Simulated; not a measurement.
**N on Na(100): change of the work function**

Aim: the work function of Na(100) at several coverages of N (bridge site), and the dipole that each adsorbate carries.

Method: plane-wave DFT, PBEsol, built-in PAW, in the first sound run; inputs show where later runs differ.

## Step 1: The structure

The cell holds 5 atoms: 5 Na. Its edges and angles: a = 4.230 Å, b = 4.230 Å, c = 26.460 Å, α = 90.0°, β = 90.0°, γ = 90.0°. Vacuum lies along c.

## Step 2: The clean slab

The bare slab comes first, as the zero from which every change is counted. The two lowest layers are held at bulk places and the upper ones relax. The dipole correction removes the false field that a one-sided slab makes across the periodic vacuum, so each face gets a flat vacuum level of its own.

Input file input.yaml:

```yaml
crystal:
  lattice:
    - [4.23, 0.0, 0.0]
    - [0.0, 4.23, 0.0]
    - [0.0, 0.0, 26.46]
  atoms:
    - { symbol: Na, position: [0.0, 0.0, 0.3401360544] }
    - { symbol: Na, position: [0.5, 0.5, 0.4200680272] }
    - { symbol: Na, position: [0.0, 0.0, 0.5] }
    - { symbol: Na, position: [0.5, 0.5, 0.5799319728] }
    - { symbol: Na, position: [0.0, 0.0, 0.6598639456] }
kpoints:
  mp_grid: { grid: [7, 7, 1] }
hamiltonian:
  xc: pbesol
scf:
  occupations: { method: fermi_dirac, width: 0.1 }
  convergence: { dr2_threshold: 1.0e-08 }
efield:
  axis: 3
  dipole_correction: true
  ramp_position: 0.97
  ramp_width: 0.06
relax:
  f_tol: 0.02
  max_steps: 60
  constraints: [{ sites: [0, 1] }]
output:
  write_potential: true
  write_density: true
  volumetric_format: npy
```

Command:

```
$ dft run input.yaml --threads 8 --pin off --max-ram 12288MiB --backend cpu --events-out ev --progress --plain --runs-dir out
```

Numbers of over 12 decimals in the logs are rounded to 6 here.

The program printed:

```text
Engine: dft, aarch64-unknown-linux-gnu
Pseudopotentials: kind: paw
Pseudopotential: Na, paw, valence charge 9, recommended cutoff 420 eV (normal), Na.paw
Functional definition: PBEsol
  exchange = pbesol_x
  correlation = pbesol_c
Crystal: 5 atoms, lattice volume = 473.446 Å³
Basis set: ecut = 420 eV, 9109 PW (Γ), exchange–correlation on 60×60×360 points (8 copies of the dense FFT grid, shifted against one another)
Bands: 28, of which v1, the nominal top of the filled ones, is band 23 counted from 1 (22 counted from 0)
Symmetry: 8 space group operations
k-points: 10 of 49
Non-local potential: Na, projectors of the file, l = 0: 3, l = 1: 2, l = 2: 1
PAW form: soft (Blöchl's): semilocal exchange-correlation on the pseudo side does not see the compensation charge
PAW frozen core: Na, regenerated for the run's functional, and the local potential with it (the file was generated under x = pbe(κ = 0.804, μ = 0.219515), c = pbe(β = 0.066725))
PAW one-centre angular grid: Na, 110 points (default); XC on 64 Gauss nodes
Initial density: superposition of atomic densities (neutral atoms: chi_scale 0, normalization atom), corrected by the library's trained network
Initial wavefunctions: pseudopotential atomic-orbital guess
Functional: x = pbesol(κ = 0.804, μ = 0.123457), c = pbesol(β = 0.046)
SCF iter   1: F=—  HF=-7378.849451 eV  |F-HF|=—  |Δ(HF+E_count)|=         —  Δρ=1.47e-3  dr2=1.14e-1  ethr=1.77e-3  p=0.000 e·Å  D=5.70e-14 V/Å  ΔV_dip=-0.00 eV  dr2_dipole=6.38e-9  V_vac-E_F(+/−)=2.67/2.67 eV  ⟨swp⟩=8.3  Hψ=1469  notcnv=0
efield: sawtooth ramp at fractional position 0.9700 (set: `efield.ramp_position`, or a place that a band, a saddle search or an elastic batch's reference lends), width 0.0600; the density the first Hamiltonian is built on has a dipole p = 0.000 e·Å; the dipole correction subtracts the counter field D = 5.70e-14 V/Å, which shifts the + side's vacuum level by -0.00 eV against the − side's; the planar-averaged density in the ramp window peaks in size at 9.1e-6 e/Å³
preconditioner: auto → LDOS  [metal: Δε(μ)=0.034 eV  Ē_g=2.834 eV  σ=0.100 eV  W_gap=0.08  n_scr=50 (ndim 8)  ℏωp=3.8 eV  f_vac=0.536  D(μ)=2.72/eV (n_scr^D=8)  β→1.0]
SCF iter   2: F=—  HF=-7378.838341 eV  |F-HF|=—  |Δ(HF+E_count)|=   1.11e-2  Δρ=9.36e-4  dr2=2.27e-3  ethr=2.54e-4  p=-0.000 e·Å  D=-1.34e-5 V/Å  ΔV_dip=0.00 eV  dr2_dipole=5.19e-8  V_vac-E_F(+/−)=2.60/2.60 eV  ⟨swp⟩=2.1  Hψ=404  notcnv=0
SCF iter   3: F=—  HF=-7378.837557 eV  |F-HF|=—  |Δ(HF+E_count)|=   7.84e-4  Δρ=4.34e-4  dr2=5.64e-4  ethr=5.05e-6  p=-0.000 e·Å  D=-2.07e-6 V/Å  ΔV_dip=0.00 eV  dr2_dipole=6.14e-10  V_vac-E_F(+/−)=2.61/2.61 eV  ⟨swp⟩=2.0  Hψ=520  notcnv=0
SCF iter   4: F=—  HF=-7378.837256 eV  |F-HF|=—  |Δ(HF+E_count)|=   3.01e-4  Δρ=8.08e-5  dr2=7.28e-5  ethr=1.25e-6  p=-0.000 e·Å  D=-7.59e-7 V/Å  ΔV_dip=0.00 eV  dr2_dipole=3.26e-10  V_vac-E_F(+/−)=2.61/2.61 eV  ⟨swp⟩=2.0  Hψ=451  notcnv=0
SCF iter   5: F=—  HF=-7378.837131 eV  |F-HF|=—  |Δ(HF+E_count)|=   1.25e-4  Δρ=1.61e-5  dr2=2.06e-6  ethr=1.62e-7  p=-0.000 e·Å  D=-4.68e-7 V/Å  ΔV_dip=0.00 eV  dr2_dipole=5.03e-11  V_vac-E_F(+/−)=2.61/2.61 eV  ⟨swp⟩=2.9  Hψ=473  notcnv=0
SCF iter   6: F=—  HF=-7378.837106 eV  |F-HF|=—  |Δ(HF+E_count)|=   2.49e-5  Δρ=2.37e-6  dr2=6.27e-8  ethr=4.57e-9  p=-0.000 e·Å  D=-1.12e-8 V/Å  ΔV_dip=0.00 eV  dr2_dipole=1.01e-12  V_vac-E_F(+/−)=2.61/2.61 eV  ⟨swp⟩=2.4  Hψ=446  notcnv=0
SCF iter   7: F=-7378.837106 eV  HF=-7378.837106 eV  |F-HF|=3.91e-9  |Δ(HF+E_count)|=   1.40e-9  Δρ=1.03e-6  dr2=5.57e-9  ethr=2.22e-11  p=-0.000 e·Å  D=-6.97e-9 V/Å  ΔV_dip=0.00 eV  dr2_dipole=1.12e-13  V_vac-E_F(+/−)=2.61/2.61 eV  ⟨swp⟩=7.8  Hψ=1634  notcnv=0
SCF 1 converged in 7 iterations: F = -7378.837106 eV  dr2 = 5.57e-9
  greatest PAW one-centre occupation: 0.999 electrons in one spin orbital (limit 2), on the Na atom at site 4 (counted from 0), in its partial waves of l = 0
relax step   1: F+E_penalty+E_count = -7378.83710574 eV  Δ(F+E_penalty+E_count) = +0.000e0 eV  max|allowed force component| = 3.963e-2 eV/Å  Δτ_max = 0.0000 Å  (7 SCF iters, accepted)
Initial density: handed on by an earlier stage of this run
Initial wavefunctions: those handed on with the density
iter 1 solved again at ethr=1.02e-5 eV; its pass at ethr=3.10e-3 eV (dr2=4.61e-3 eV) is discarded
SCF iter   1: F=—  HF=-7378.839987 eV  |F-HF|=—  |Δ(HF+E_count)|=         —  Δρ=1.84e-4  dr2=2.90e-3  ethr=1.02e-5  p=0.000 e·Å  D=1.78e-7 V/Å  ΔV_dip=-0.00 eV  dr2_dipole=6.26e-4  V_vac-E_F(+/−)=2.61/2.61 eV  ⟨swp⟩=2.0  Hψ=924  notcnv=0
efield: sawtooth ramp at fractional position 0.9700 (set: `efield.ramp_position`, or a place that a band, a saddle search or an elastic batch's reference lends), width 0.0600; the density the first Hamiltonian is built on has a dipole p = 0.000 e·Å; the dipole correction subtracts the counter field D = 1.78e-7 V/Å, which shifts the + side's vacuum level by -0.00 eV against the − side's; the planar-averaged density in the ramp window peaks in size at 1.2e-5 e/Å³
preconditioner: auto → LDOS  [metal: Δε(μ)=0.085 eV  Ē_g=2.805 eV  σ=0.100 eV  W_gap=0.21  n_scr=50 (ndim 8)  ℏωp=3.8 eV  f_vac=0.540  D(μ)=2.79/eV (n_scr^D=8)  β→1.0]
SCF iter   2: F=—  HF=-7378.839786 eV  |F-HF|=—  |Δ(HF+E_count)|=   2.01e-4  Δρ=3.69e-5  dr2=2.03e-5  ethr=6.45e-6  p=0.001 e·Å  D=4.09e-4 V/Å  ΔV_dip=-0.01 eV  dr2_dipole=7.17e-6  V_vac-E_F(+/−)=2.59/2.60 eV  ⟨swp⟩=1.0  Hψ=280  notcnv=0
SCF iter   3: F=—  HF=-7378.839678 eV  |F-HF|=—  |Δ(HF+E_count)|=   1.07e-4  Δρ=1.43e-5  dr2=2.40e-6  ethr=4.52e-8  p=0.000 e·Å  D=1.62e-4 V/Å  ΔV_dip=-0.00 eV  dr2_dipole=2.88e-9  V_vac-E_F(+/−)=2.60/2.60 eV  ⟨swp⟩=2.0  Hψ=454  notcnv=0
SCF iter   4: F=—  HF=-7378.839656 eV  |F-HF|=—  |Δ(HF+E_count)|=   2.23e-5  Δρ=1.11e-5  dr2=5.24e-7  ethr=5.34e-9  p=0.000 e·Å  D=5.00e-5 V/Å  ΔV_dip=-0.00 eV  dr2_dipole=1.35e-7  V_vac-E_F(+/−)=2.60/2.60 eV  ⟨swp⟩=2.0  Hψ=505  notcnv=0
SCF iter   5: F=—  HF=-7378.839656 eV  |F-HF|=—  |Δ(HF+E_count)|=   1.77e-7  Δρ=1.91e-6  dr2=6.33e-8  ethr=1.17e-9  p=0.000 e·Å  D=1.79e-5 V/Å  ΔV_dip=-0.00 eV  dr2_dipole=8.89e-9  V_vac-E_F(+/−)=2.60/2.60 eV  ⟨swp⟩=2.0  Hψ=486  notcnv=0
SCF iter   6: F=-7378.839656 eV  HF=-7378.839656 eV  |F-HF|=1.42e-9  |Δ(HF+E_count)|=  5.52e-10  Δρ=3.77e-7  dr2=3.25e-9  ethr=2.22e-11  p=-0.000 e·Å  D=-9.18e-6 V/Å  ΔV_dip=0.00 eV  dr2_dipole=2.12e-10  V_vac-E_F(+/−)=2.60/2.60 eV  ⟨swp⟩=8.0  Hψ=1630  notcnv=0
SCF 2 converged in 6 iterations: F = -7378.839656 eV  dr2 = 3.25e-9
[...]
preconditioner: auto → LDOS  [metal: Δε(μ)=0.089 eV  Ē_g=2.849 eV  σ=0.100 eV  W_gap=0.21  n_scr=50 (ndim 8)  ℏωp=3.8 eV  f_vac=0.549  D(μ)=2.49/eV (n_scr^D=8)  β→1.0]
SCF iter   2: F=—  HF=-7378.846896 eV  |F-HF|=—  |Δ(HF+E_count)|=   2.38e-3  Δρ=1.83e-4  dr2=2.18e-3  ethr=8.82e-5  p=0.004 e·Å  D=1.70e-3 V/Å  ΔV_dip=-0.05 eV  dr2_dipole=1.00e-3  V_vac-E_F(+/−)=2.56/2.60 eV  ⟨swp⟩=1.3  Hψ=364  notcnv=0
SCF iter   3: F=—  HF=-7378.846893 eV  |F-HF|=—  |Δ(HF+E_count)|=   3.29e-6  Δρ=7.88e-5  dr2=5.91e-5  ethr=4.84e-6  p=0.001 e·Å  D=5.07e-4 V/Å  ΔV_dip=-0.01 eV  dr2_dipole=4.90e-8  V_vac-E_F(+/−)=2.59/2.60 eV  ⟨swp⟩=1.4  Hψ=287  notcnv=0
SCF iter   4: F=—  HF=-7378.846791 eV  |F-HF|=—  |Δ(HF+E_count)|=   1.02e-4  Δρ=6.15e-5  dr2=1.15e-5  ethr=1.31e-7  p=0.000 e·Å  D=1.78e-4 V/Å  ΔV_dip=-0.00 eV  dr2_dipole=2.40e-6  V_vac-E_F(+/−)=2.59/2.60 eV  ⟨swp⟩=2.0  Hψ=506  notcnv=0
SCF iter   5: F=—  HF=-7378.846789 eV  |F-HF|=—  |Δ(HF+E_count)|=   1.78e-6  Δρ=8.77e-6  dr2=1.26e-6  ethr=2.56e-8  p=0.000 e·Å  D=3.97e-5 V/Å  ΔV_dip=-0.00 eV  dr2_dipole=2.74e-8  V_vac-E_F(+/−)=2.60/2.60 eV  ⟨swp⟩=2.0  Hψ=492  notcnv=0
SCF iter   6: F=—  HF=-7378.846761 eV  |F-HF|=—  |Δ(HF+E_count)|=   2.79e-5  Δρ=1.72e-6  dr2=6.86e-8  ethr=2.80e-9  p=-0.000 e·Å  D=-7.08e-5 V/Å  ΔV_dip=0.00 eV  dr2_dipole=2.35e-9  V_vac-E_F(+/−)=2.60/2.60 eV  ⟨swp⟩=2.0  Hψ=446  notcnv=0
SCF iter   7: F=-7378.846761 eV  HF=-7378.846761 eV  |F-HF|=1.33e-9  |Δ(HF+E_count)|=   2.35e-8  Δρ=3.88e-7  dr2=3.14e-9  ethr=2.22e-11  p=-0.000 e·Å  D=-9.66e-5 V/Å  ΔV_dip=0.00 eV  dr2_dipole=1.59e-9  V_vac-E_F(+/−)=2.60/2.60 eV  ⟨swp⟩=8.7  Hψ=1570  notcnv=0
SCF 3 converged in 7 iterations: F = -7378.846761 eV  dr2 = 3.14e-9
relax step   3: F+E_penalty+E_count = -7378.84676117 eV  Δ(F+E_penalty+E_count) = -7.105e-3 eV  max|allowed force component| = 1.568e-2 eV/Å  Δτ_max = 0.1948 Å  (7 SCF iters, accepted)
[...]
relax step   4: F+E_penalty+E_count = -7378.84833517 eV  Δ(F+E_penalty+E_count) = -1.574e-3 eV  max|allowed force component| = 4.787e-3 eV/Å  Δτ_max = 0.1702 Å  (7 SCF iters, accepted)
SCF iter   1: F=—  HF=-7378.848661 eV  |F-HF|=—  |Δ(HF+E_count)|=         —  Δρ=1.32e-4  dr2=1.04e-3  ethr=2.99e-5  p=-0.001 e·Å  D=-1.93e-4 V/Å  ΔV_dip=0.01 eV  dr2_dipole=6.85e-5  V_vac-E_F(+/−)=2.60/2.60 eV  ⟨swp⟩=3.0  Hψ=578  notcnv=0
efield: sawtooth ramp at fractional position 0.9700 (set: `efield.ramp_position`, or a place that a band, a saddle search or an elastic batch's reference lends), width 0.0600; the density the first Hamiltonian is built on has a dipole p = -0.001 e·Å; the dipole correction subtracts the counter field D = -1.93e-4 V/Å, which shifts the + side's vacuum level by +0.01 eV against the − side's; the planar-averaged density in the ramp window peaks in size at 6.2e-6 e/Å³
preconditioner: auto → LDOS  [metal: Δε(μ)=0.097 eV  Ē_g=2.851 eV  σ=0.100 eV  W_gap=0.23  n_scr=50 (ndim 8)  ℏωp=3.8 eV  f_vac=0.553  D(μ)=2.45/eV (n_scr^D=8)  β→1.0]
SCF iter   2: F=—  HF=-7378.848585 eV  |F-HF|=—  |Δ(HF+E_count)|=   7.65e-5  Δρ=3.44e-5  dr2=1.16e-4  ethr=2.30e-6  p=-0.001 e·Å  D=-3.89e-4 V/Å  ΔV_dip=0.01 eV  dr2_dipole=3.75e-5  V_vac-E_F(+/−)=2.61/2.60 eV  ⟨swp⟩=1.1  Hψ=361  notcnv=0
SCF iter   3: F=—  HF=-7378.848582 eV  |F-HF|=—  |Δ(HF+E_count)|=   3.33e-6  Δρ=1.02e-5  dr2=2.46e-6  ethr=2.58e-7  p=-0.001 e·Å  D=-3.42e-4 V/Å  ΔV_dip=0.01 eV  dr2_dipole=8.97e-7  V_vac-E_F(+/−)=2.61/2.60 eV  ⟨swp⟩=1.0  Hψ=280  notcnv=0
SCF iter   4: F=—  HF=-7378.848442 eV  |F-HF|=—  |Δ(HF+E_count)|=   1.40e-4  Δρ=4.01e-6  dr2=1.72e-7  ethr=5.47e-9  p=-0.001 e·Å  D=-2.25e-4 V/Å  ΔV_dip=0.01 eV  dr2_dipole=9.66e-12  V_vac-E_F(+/−)=2.61/2.60 eV  ⟨swp⟩=2.0  Hψ=308  notcnv=0
SCF iter   5: F=—  HF=-7378.848442 eV  |F-HF|=—  |Δ(HF+E_count)|=   7.03e-8  Δρ=3.46e-6  dr2=4.73e-8  ethr=3.82e-10  p=-0.001 e·Å  D=-1.96e-4 V/Å  ΔV_dip=0.01 eV  dr2_dipole=1.46e-8  V_vac-E_F(+/−)=2.61/2.60 eV  ⟨swp⟩=2.0  Hψ=495  notcnv=0
SCF iter   6: F=-7378.848442 eV  HF=-7378.848442 eV  |F-HF|=5.56e-9  |Δ(HF+E_count)|=   1.53e-8  Δρ=3.07e-7  dr2=4.71e-9  ethr=2.22e-11  p=-0.000 e·Å  D=-1.84e-4 V/Å  ΔV_dip=0.00 eV  dr2_dipole=2.72e-9  V_vac-E_F(+/−)=2.60/2.60 eV  ⟨swp⟩=5.8  Hψ=1557  notcnv=0
SCF 5 converged in 6 iterations: F = -7378.848442 eV  dr2 = 4.71e-9
relax step   5: F+E_penalty+E_count = -7378.84844160 eV  Δ(F+E_penalty+E_count) = -1.064e-4 eV  max|allowed force component| = 7.031e-4 eV/Å  Δτ_max = 0.0358 Å  (6 SCF iters, accepted)
NSCF: frozen V_eff on 10 k-points
the band table was solved once a step of the walk had ended and its energy, with any forces and stress, was formed, with the checks that follow a solve (1478 applications of the Hamiltonian). They found nothing against the state; the energy, forces and stress were not computed again (output.eigenvalues in the input reference)
WARN: The output density's exchange-correlation potential varies sharply where the density is thin. Do not read a vacuum level from v_tot or v_xc, or from such a field of the output density. On a cell that repeats whose density bears no net charge and no dipole along the vacuum's axis use v_es (v_loc + v_h of the components); under efield.dipole_correction with no amplitude use v_es + v_field, which holds any externa [...]
SCF converged after 6 iterations
Free energy (F): -7378.848442 eV
Harris-Foulkes:  -7378.848442 eV  (|F-HF|=5.56e-9)
Internal energy: -7378.766492 eV  (E = F + TS)
E sigma→0 (E₀):  -7378.807467 eV
Entropy (-TS):   -0.081950 eV (-16.390 meV/atom)
Fermi energy:    -0.853538 eV
Dipole field:    D = -0.000139 V/Å  (p = -0.000363 e·Å, saw-weighted, corrected)
Work function:   Φ+ = 2.6044 eV   Φ− = 2.6007 eV
Levels:          The Fermi level and band energies are counted from a zero that moves with the ramp; work functions are not
--- Per-component energies (eV) ---
  E_band       = -1321.509837
  E_kinetic    = 600.261495
  E_local      = -24908.020118  (includes V_loc(G=0)·N_el)
  E_nonlocal   = 579.182333
  E_hartree    = 11422.380332
  E_xc         = -187.405076
  E_vxc        = -242.207260  (∫ρ·V_xc dr)
  E_paw        = -1267.309310  (= ΣΔE_a)
  E_vpaw       = -195.486031  (= ΣTr[D̂ρ^β])
  E_aug_tail   = -0.000129  (compensation charges beyond the density's cutoff)
  E_efield     = 0.000000  (sawtooth field / dipole correction)
  E_vefield    = -0.001013  (∫n·V_field dr)
  E_ewald      = 6381.870512
  E_core_change = 0.273469  (= ΣΔE_core)
  E_smearing   = -0.081950  (= −TS)
  E_closure    = 0.000000  (closes the sum)
  Σ components = -7378.848442   (vs F -7378.848442, Δ=0.00e0)
--- Forces (eV/Å), atoms counted from 1 ---
  atom   1  Na    -0.00000000     0.00000000     0.03535638
  atom   2  Na     0.00000000     0.00000000    -0.03485459
  atom   3  Na    -0.00000000     0.00000000     0.00027224
  atom   4  Na    -0.00000000     0.00000000    -0.00070308
  atom   5  Na     0.00000000     0.00000000    -0.00008128
  max |Σ_I F_I| component: 1.03e-5 eV/Å
--- Band table (eV; the first three rows and the last of 10) ---
  k-point 0: bands = [... 19 lower, -25.6078, -3.9227, -3.1560, -2.0430, -0.7881, 0.3737, 1.3949, 1.6724, ... 1 higher]
  k-point 1: bands = [... 19 lower, -25.6085, -3.7464, -2.9818, -1.8713, -0.6203, 0.5353, 1.5567, 1.8242, ... 1 higher]
  k-point 2: bands = [... 19 lower, -25.6096, -3.2212, -2.4624, -1.3594, -0.1237, 0.3030, 1.0455, 1.0634, ... 1 higher]
  k-point 9: bands = [... 19 lower, -25.6084, -0.8452, -0.1140, 0.0923, 0.5921, 0.8032, 0.9679, 1.3196, ... 1 higher]
--- Relaxed structure (5 steps of the walk, 5 accepted, 0 SCFs on fresh bases) ---
  F+E_penalty+E_count = -7378.84844160 eV   max|allowed force component| = 7.031e-4 eV/Å
  atoms:
    - { symbol: Na, position: [0.0, 0.0, 0.340136] }
    - { symbol: Na, position: [0.5, 0.5, 0.420068] }
    - { symbol: Na, position: [0, 0.0, 0.494421] }
    - { symbol: Na, position: [0.5, 0.5, 0.569157] }
    - { symbol: Na, position: [0, 0.0, 0.645577] }
```

Run time: 5.1 s. Hardware: 8 threads of Arm Neoverse V2, shared host; peak memory 0.89 GiB.

Relaxation path:

```csv
step,energy less that of the first step (eV),largest force component (eV/Å)
1,0.0000,0.0396
2,-0.0026,0.0361
3,-0.0097,0.0157
4,-0.0112,0.0048
5,-0.0113,0.0007
```

The run keeps the 8 symmetry operations that it works with, so distortions that break them were not tested.

The atoms that moved most (Å):

```csv
atom,dx,dy,dz,length
Na5,0.000,0.000,-0.378,0.378
Na4,0.000,0.000,-0.285,0.285
Na3,0.000,0.000,-0.148,0.148
```

Numbers from this step:

| Quantity | Value |
| --- | --- |
| energy at zero smearing | -7378.8075 eV |
| work function, upper face | 2.604 eV |
| dipole along the normal | -3.63e-4 e·Å |

Running mean over 2.115 Å of the planar mean; the ramp of the sawtooth is left out. The electron's electrostatic potential energy less the Fermi level by z:

```csv
z (Å),electron's electrostatic potential energy less the Fermi level (eV)
3.5,2.60
4.0,2.60
4.5,2.59
5.0,2.59
5.5,2.57
6.0,2.52
6.5,2.41
7.0,2.18
7.5,1.65
8.0,0.415
8.5,-0.608
9.0,-0.900
9.5,-0.931
10.0,-0.890
10.5,-0.865
11.0,-0.891
11.5,-1.00
12.0,-1.24
12.5,-1.11
13.0,-0.964
13.5,-1.02
14.0,-1.21
14.5,-1.07
15.0,-0.943
15.5,-0.983
16.0,-1.15
16.5,-1.09
17.0,-0.964
17.5,-0.703
18.0,0.200
18.5,1.50
19.0,2.13
19.5,2.40
20.0,2.52
20.5,2.57
21.0,2.59
21.5,2.60
22.0,2.60
22.5,2.60
23.0,2.60
```

The relaxation took 5 steps and lowered the energy by 0.011 eV; the largest force on the free atoms ends at 7.0e-4 eV/Å.

The work function of the upper face is 2.60 eV.

(Part 1 of 6 ends here.)

[Logs are printed without paths, hosts, clocks, repeated set-up lines and the standing remarks that a program may print on its own settings, such as how far it seeks lower states.]

[Hosts, paths, dates, database ids (printed as entryN), source tags and the programs' standing remarks are cut or masked in the printed files.]

[Maps of the electrostatic potential energy from the program leave out the sawtooth potential of an applied field or a dipole correction, so their vacuum need not be flat; planar profiles and work functions include it.]
